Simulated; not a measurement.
**2H-TiI2 monolayer in a perpendicular field**

What dipole does a perpendicular field induce in the 2H-TiI2 monolayer, and does the gap follow? A positive field points along +c.

Method: plane-wave DFT, PBE-D3(BJ), built-in PAW.

## Step 1: The structure

The cell holds 3 atoms: 2 I and 1 Ti. Its edges and angles: a = 3.865 Å, b = 3.865 Å, c = 38.598 Å, α = 90.0°, β = 90.0°, γ = 120.0°. Vacuum lies along c.

## Step 2: Relaxation

The starting cell is a guess, so the in-plane lattice and the atoms are relaxed first, with the slab cut off from its images along the normal.

input.yaml

```yaml
crystal:
  lattice:
    - [3.86496, 0.0, 0.0]
    - [-1.93248, 3.3471535446, 0.0]
    - [0.0, 0.0, 38.5976807319]
  atoms:
    - { symbol: I, position: [0.3333333333, 0.6666666667, 0.4508042885] }
    - { symbol: Ti, position: [0.0, 0.0, 0.5] }
    - { symbol: I, position: [0.3333333333, 0.6666666667, 0.5491957115] }
  periodic: [true, true, false]
kpoints:
  mp_grid: { grid: [12, 12, 1] }
hamiltonian:
  xc: pbe
  dispersion: d3bj
scf:
  occupations: { method: fermi_dirac, width: 0.05 }
  convergence: { dr2_threshold: 1.0e-09 }
relax:
  f_tol: 0.004
  max_steps: 90
  cell: {}
output:
  write_potential: true
  write_density: true
  volumetric_format: npy
```

On the command line:

```sh
$ dft run input.yaml --threads 2 --pin off --max-ram 3072MiB --backend cpu --events-out ev --progress --plain --runs-dir out
```

The runs that follow: single point, field 0; atoms held, field 0.1 V/Å; single point, field -0.1 V/Å; response, atoms held. Settings of the main run: cutoff 420 eV, 12×12×1 k-mesh, smearing width 0.02585 eV, 1 layers, stack 2H-TiI2 monolayer.

What does the calculation give for the equivalent conductor thickness, atoms held?

The induced dipole equals that of a perfect conductor 5.94 Å thick, while the outer atoms lie 3.62 Å apart; an out-of-plane ε follows only once a thickness t is chosen, by 1 − 1/ε = 5.94 Å / t. The gap stays within 0.01 eV of 0.67 eV over the fields run, up to 0.1 V/Å in size. Semilocal functionals give gaps that are too small, and excitons are not included.

- gap without field: 0.672 eV
- ionisation energy, upper face: 3.61 eV
- electron affinity, upper face: 2.94 eV
- equivalent conductor thickness, atoms held: 5.94 Å

Spin-orbit coupling is left out, which matters for the bands of elements this heavy.

Wall times in the study that this comes from, which may hold more runs than are used here (PBE-D3(BJ), TiI2, 3 atoms, k-mesh 12×12×1, cutoff 420 eV), all on 2 threads of Arm Neoverse V1, shared host:

| run | runs | wall time |
| --- | --- | --- |
| cell relaxation | 1 | 81 s |
| SCF, bands and DOS | 1 | 16 s |
| SCF and bands | 2 | 16 s each |

[Logs are printed without paths, hosts, clocks, repeated set-up lines and the standing remarks that a program may print on its own settings, such as how far it seeks lower states.]

[Hosts, paths, dates, database ids (printed as entryN), source tags and the programs' standing remarks are cut or masked in the printed files.]

[Maps of the electrostatic potential energy from the program leave out the sawtooth potential of an applied field or a dipole correction, so their vacuum need not be flat; planar profiles and work functions include it.]
